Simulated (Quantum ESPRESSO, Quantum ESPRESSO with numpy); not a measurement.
# Carriers in LaSb (invented, zincblende type), part 7 of 7

How do electrons and holes move in LaSb (invented, zincblende type)? Find the band edges, their curvature and the transport coefficients against doping.

Quantum ESPRESSO 7.5; DFT PBE, scalar-relativistic, plane waves, GBRV ultrasoft pseudopotentials.

So far. Step 6 (Bands along a path): The path shows a direct gap of 1.31 eV (valence top at W, conduction bottom at W). Step 9 (Effective masses): The refined gap is 1.308 eV, 22 meV under the value on the ground-state mesh, which misses an extremum. Spin–orbit coupling is left out, and with these heavy atoms it can move the edges and change the masses.

## Step 10: Transport from the interpolated bands

The bands are interpolated by star functions and summed on a fine mesh. With rigid bands and one relaxation time τ, the Seebeck coefficient is free of τ and the conductivities scale with it.

This step: DFT PBE, scalar-relativistic, plane waves, GBRV ultrasoft pseudopotentials (Quantum ESPRESSO with numpy post-processing).

Numbers from this step:

| Property | Result |
| --- | --- |
| hole density-of-states mass at 300 K | 6.61 m_e, all valleys |
| electron density-of-states mass at 300 K | 6.75 m_e, all valleys; rough where light |
| gap used | 1.308 eV |

Rigid bands, constant relaxation time; rows that the mesh does not resolve are left out; x, y and z agree. Transport, by row, the first 40 of 48 rows:

```
T (K)  doping (cm^-3, + holes)  mu - E_VBM (eV)  S x (uV/K)  sigma/tau x (1/(Ω m s))  kappa_e/tau x (W/(m K s))  S² sigma/tau x (W/(m K² s))  R_H, B along z (cm³/C)  Lorenz number (1e-8 V²/K²)  conductivity mass (m_e)  minority/majority carriers  mean S with tau ~ 1/DOS (uV/K)
  300                 -1.00e21            1.346      -151.1                  1.82e19                    8.73e13                      4.15e11                -0.00389                         1.6                     1.55                    1.00e-23                          -159.8
  300                 -3.00e20            1.303      -248.9                  5.73e18                    2.60e13                      3.55e11                 -0.0134                        1.51                     1.48                    1.80e-22                          -234.6
  300                 -1.00e20            1.272        -341                  1.94e18                    8.72e12                      2.26e11                 -0.0408                        1.49                     1.45                    1.80e-21                          -317.2
  300                 -3.00e19            1.239      -443.7                  5.87e17                    2.62e12                      1.16e11                  -0.137                        1.49                     1.44                    2.10e-20                          -416.2
  300                 -1.00e19            1.211      -538.1                  1.96e17                    8.76e11                      5.68e10                   -0.41                        1.49                     1.44                    2.00e-19                          -509.5
  300                 -3.00e18            1.179      -641.7                  5.89e16                    2.63e11                      2.43e10                   -1.37                        1.49                     1.44                    2.20e-18                          -612.7
  300                 -1.00e18            1.151      -736.4                  1.96e16                    8.76e10                      1.06e10                   -4.11                        1.49                     1.44                    2.00e-17                          -707.3
  300                 -1.00e17            1.091      -934.8                  1.96e15                     8.76e9                       1.72e9                   -41.1                        1.49                     1.43                    2.00e-15                          -905.6
  300                  1.00e17           0.2161       912.7                  2.60e15                    1.13e10                       2.17e9                    49.3                        1.44                     1.08                    2.00e-15                           894.8
  300                  1.00e18           0.1565       714.3                  2.60e16                    1.13e11                      1.33e10                    4.93                        1.44                     1.08                    2.00e-17                           696.4
  300                  3.00e18           0.1281       619.7                  7.81e16                    3.38e11                      3.00e10                    1.64                        1.44                     1.08                    2.20e-18                           601.8
  300                  1.00e19           0.0968         516                  2.60e17                    1.13e12                      6.93e10                   0.493                        1.45                     1.08                    1.90e-19                           498.2
  300                  3.00e19           0.0679       421.4                  7.80e17                    3.39e12                      1.38e11                   0.164                        1.45                     1.08                    2.10e-20                             404
  300                  1.00e20           0.0352       318.1                  2.59e18                    1.14e13                      2.62e11                  0.0493                        1.47                     1.09                    1.80e-21                           301.8
  300                  3.00e20           0.0022       224.7                  7.67e18                    3.50e13                      3.87e11                  0.0165                        1.52                      1.1                    1.70e-22                           211.1
  300                  1.00e21           -0.046         126                  2.45e19                    1.25e14                      3.89e11                 0.00501                         1.7                     1.15                    7.80e-24                           116.8
  600                 -1.00e21            1.316      -198.7                  1.74e19                    1.41e14                      6.86e11                -0.00355                        1.35                     1.62                    9.20e-12                          -213.5
  600                 -3.00e20            1.242      -302.9                  5.30e18                    4.08e13                      4.87e11                 -0.0122                        1.28                     1.59                    1.30e-10                          -314.1
  600                 -1.00e20            1.182      -397.6                  1.78e18                    1.35e13                      2.81e11                 -0.0369                        1.26                     1.58                     1.20e-9                          -407.2
  600                 -3.00e19            1.119      -501.4                  5.35e17                    4.03e12                      1.34e11                  -0.123                        1.26                     1.58                     1.40e-8                          -510.3
  600                 -1.00e19            1.061        -596                  1.78e17                    1.34e12                      6.34e10                   -0.37                        1.25                     1.58                     1.30e-7                          -604.8
  600                 -3.00e18           0.9991      -699.8                  5.35e16                    4.03e11                      2.62e10                   -1.24                        1.26                     1.58                     1.40e-6                          -708.4
  600                 -1.00e18           0.9422      -794.4                  1.78e16                    1.35e11                      1.13e10                   -3.71                        1.26                     1.58                     1.30e-5                          -803.1
  600                 -1.00e17           0.8232      -988.5                  1.79e15                    2.49e10                       1.75e9                   -36.8                        2.32                     1.58                      0.0013                          -996.9
  600                  1.00e17           0.4786       971.1                  2.33e15                    2.72e10                       2.20e9                    51.4                        1.94                     1.21                      0.0013                           957.2
  600                  1.00e18           0.3596       775.3                  2.33e16                    1.85e11                      1.40e10                    5.16                        1.32                     1.21                     1.30e-5                           761.1
  600                  3.00e18           0.3027       680.6                  6.98e16                    5.51e11                      3.23e10                    1.72                        1.32                     1.21                     1.40e-6                           666.5
  600                  1.00e19           0.2403       576.9                  2.33e17                    1.84e12                      7.74e10                   0.516                        1.32                     1.21                     1.30e-7                           562.8
  600                  3.00e19           0.1831       482.2                  6.97e17                    5.52e12                      1.62e11                   0.172                        1.32                     1.21                     1.40e-8                           468.2
  600                  1.00e20           0.1195       378.6                  2.32e18                    1.85e13                      3.32e11                  0.0517                        1.33                     1.22                     1.20e-9                           364.6
  600                  3.00e20           0.0586       284.2                  6.89e18                    5.61e13                      5.56e11                  0.0173                        1.36                     1.23                    1.30e-10                           270.5
  600                  1.00e21          -0.0184       181.7                  2.22e19                    1.94e14                      7.33e11                 0.00526                        1.45                     1.27                    8.50e-12                           168.4
  900                 -1.00e21            1.276      -222.2                  1.67e19                    1.78e14                      8.23e11                -0.00327                        1.18                     1.69                     1.20e-7                          -234.6
  900                 -3.00e20             1.17      -327.5                  5.07e18                    5.18e13                      5.44e11                 -0.0112                        1.14                     1.67                     1.60e-6                          -339.5
  900                 -1.00e20            1.081      -422.6                  1.70e18                    1.72e13                      3.03e11                 -0.0339                        1.13                     1.66                     1.50e-5                          -434.3
  900                 -3.00e19           0.9867      -526.1                  5.10e17                    5.43e12                      1.41e11                  -0.113                        1.18                     1.66                     1.70e-4                          -537.8
  900                 -1.00e19           0.9013      -617.6                  1.70e17                    2.65e12                      6.50e10                  -0.337                        1.73                     1.66                      0.0016                          -629.5
  900                 -3.00e18            0.809      -687.2                  5.29e16                    3.56e12                      2.50e10                   -1.03                        7.48                     1.63                       0.017                          -700.8
  900                 -1.00e18           0.7324      -576.5                  2.22e16                    7.44e12                       7.38e9                    -1.6                        37.2                        -                        0.12                          -599.3
  900                 -1.00e17           0.6603         -14                  1.49e16                    1.09e13                      2940000                    1.76                        81.1                        -                        0.78                           -51.8
```

Mean of the diagonal. The Seebeck coefficient by p-type doping:

```
p-type doping (cm^-3)  300 K (μV/K)  600 K (μV/K)  900 K (μV/K)
               1.0e17           913           971           186
               1.0e18           714           775           638
               3.0e18           620           681           689
               1.0e19           516           577           608
               3.0e19           421           482           516
               1.0e20           318           379           412
               3.0e20           225           284           318
               1.0e21           126           182           214
```

The density of states has structure finer than the step of the table below, so its rows give means over 0.1 eV, whole bins alone (the curve runs from -1.5 to 2.8 eV). Peaks (eV: height): -1.26: 7.92, -0.68: 10.5, 2.18: 26.9, 2.26: 51.1, 2.30: 44.0, 2.40: 58.9.

Table of density of states by energy, zero at the valence-band maximum; means over each step:

```
energy (eV)  density of states (states/eV/cell)
       -1.4                                2.46
       -1.3                                4.62
       -1.2                                5.49
       -1.1                                3.28
       -1.0                                1.21
       -0.9                                1.82
       -0.8                                4.66
       -0.7                                8.98
       -0.6                                6.31
       -0.5                                4.77
       -0.4                                3.90
       -0.3                                3.30
       -0.2                                2.85
       -0.1                                2.48
        0.0                               0.902
        0.1                                   0
        0.2                                   0
        0.3                                   0
        0.4                                   0
        0.5                                   0
        0.6                                   0
        0.7                                   0
        0.8                                   0
        0.9                                   0
        1.0                                   0
        1.1                                   0
        1.2                                   0
        1.3                               0.713
        1.4                                3.10
        1.5                                2.18
        1.6                                2.05
        1.7                                2.08
        1.8                                2.28
        1.9                                2.71
        2.0                                3.20
        2.1                                7.99
        2.2                                22.8
        2.3                                38.2
        2.4                                38.7
        2.5                                   0
```

Settings: bands on 16×16×16 points, 940 star functions (5 a point), sums on 99×99×99; no shift of the gap.

The thermal density-of-states mass of electrons, 6.8 mₑ, differs from 4.5 mₑ from the curvature and the valley count: further valleys within a few kT add their states.

## Step 11: Summary of results

| Property | Result |
| --- | --- |
| gap | 1.308 eV, direct |
| valence-band maximum | W |
| conduction-band minimum | W |
| electron masses (mₑ) | 0.765, 0.765, 4.37 |
| electron valleys | 6 |
| hole masses (mₑ) | 0.653, 0.653, 14 |
| hole valleys | 6 |
| Seebeck coefficient at 300 K, n-type 1e19 cm⁻³ (x, y, z) | -538, -538, -538 µV/K |
| Seebeck coefficient at 300 K, p-type 1e19 cm⁻³ (x, y, z) | 516, 516, 516 µV/K |

What this shows: LaSb (invented, zincblende type) has a direct gap of 1.31 eV at this level, from W to W, with conductivity masses of 1.1 mₑ (from the curvature) for electrons and 0.96 mₑ for holes. The thermal electron mass at 300 K is 1.4 mₑ, far from the curvature value, so the band is not a simple parabola over kT or further valleys take part. The conduction valley is strongly anisotropic: its heaviest mass is 5.7 times its lightest. A second conduction valley lies only 0.050 eV higher, within a few kT at 300 K, so it holds a share of the electrons that grows with its mass, and the mass of the lowest valley alone does not describe them. At 1e20 cm⁻³ and 300 K the power factor over τ is larger for holes, by a factor of 1.2; equal relaxation times are assumed, which favours heavy bands. At low doping and high temperature, carriers excited across this gap cut the Seebeck coefficient and raise the Lorenz number. Between 1e17 and 1e18 cm⁻³ the Seebeck coefficient of holes falls by 198 µV/K, the (k/e) ln 10 = 198 µV/K a decade of a non-degenerate gas. At 300 K and 1e18 cm⁻³ the holes give a Lorenz number of 1.44e-8 V²/K², against 1.86e-8 for one parabolic band: bands that are flat along one direction or narrow against kT pull it down (1.49e-8 in two dimensions). At 300 K and 1e18 cm⁻³ the electrons give a Lorenz number of 1.49e-8 V²/K², against 1.86e-8 for one parabolic band: bands that are flat along one direction or narrow against kT pull it down (1.49e-8 in two dimensions). Semilocal functionals usually give gaps that are too small, and light masses that are too light along with them. Spin–orbit coupling is left out, which can shift and split bands of the heavier elements. The structure was built on a prototype and is not known to exist; its stability against other structures was not tested.

Measured cost of this study's runs, whether or not they are used above (Quantum ESPRESSO's pw.x, PBE, LaSb, 2 atoms, cutoff 40 Ry), all on 4 MPI ranks of AMD EPYC 7R13 (Zen 3), shared host:

| run | k-mesh | dense mesh | runs | wall time |
| --- | --- | --- | --- | --- |
| SCF | 4×4×4 | – | 1 | 11 s |
| cell relaxation | 6×6×6 | – | 1 | 2.2 min |
| SCF | 6×6×6 | – | 1 | 10 s |
| states at fixed density | 16×16×16 | 16×16×16 | 1 | 22 s |
| bands at fixed density | – | – | 4 | 6.8 to 28 s each |

Each time is that of one step. Some steps read the files of earlier runs, which need not all be listed here.

[Launcher and loader lines and one remark on files are left out of these logs.]

[Logs are printed without paths, hosts, clocks, repeated set-up lines and the standing remarks that a program may print on its own settings, such as how far it seeks lower states.]

[Hosts, paths, dates, database ids (printed as entryN), source tags and the programs' standing remarks are cut or masked in the printed files.]
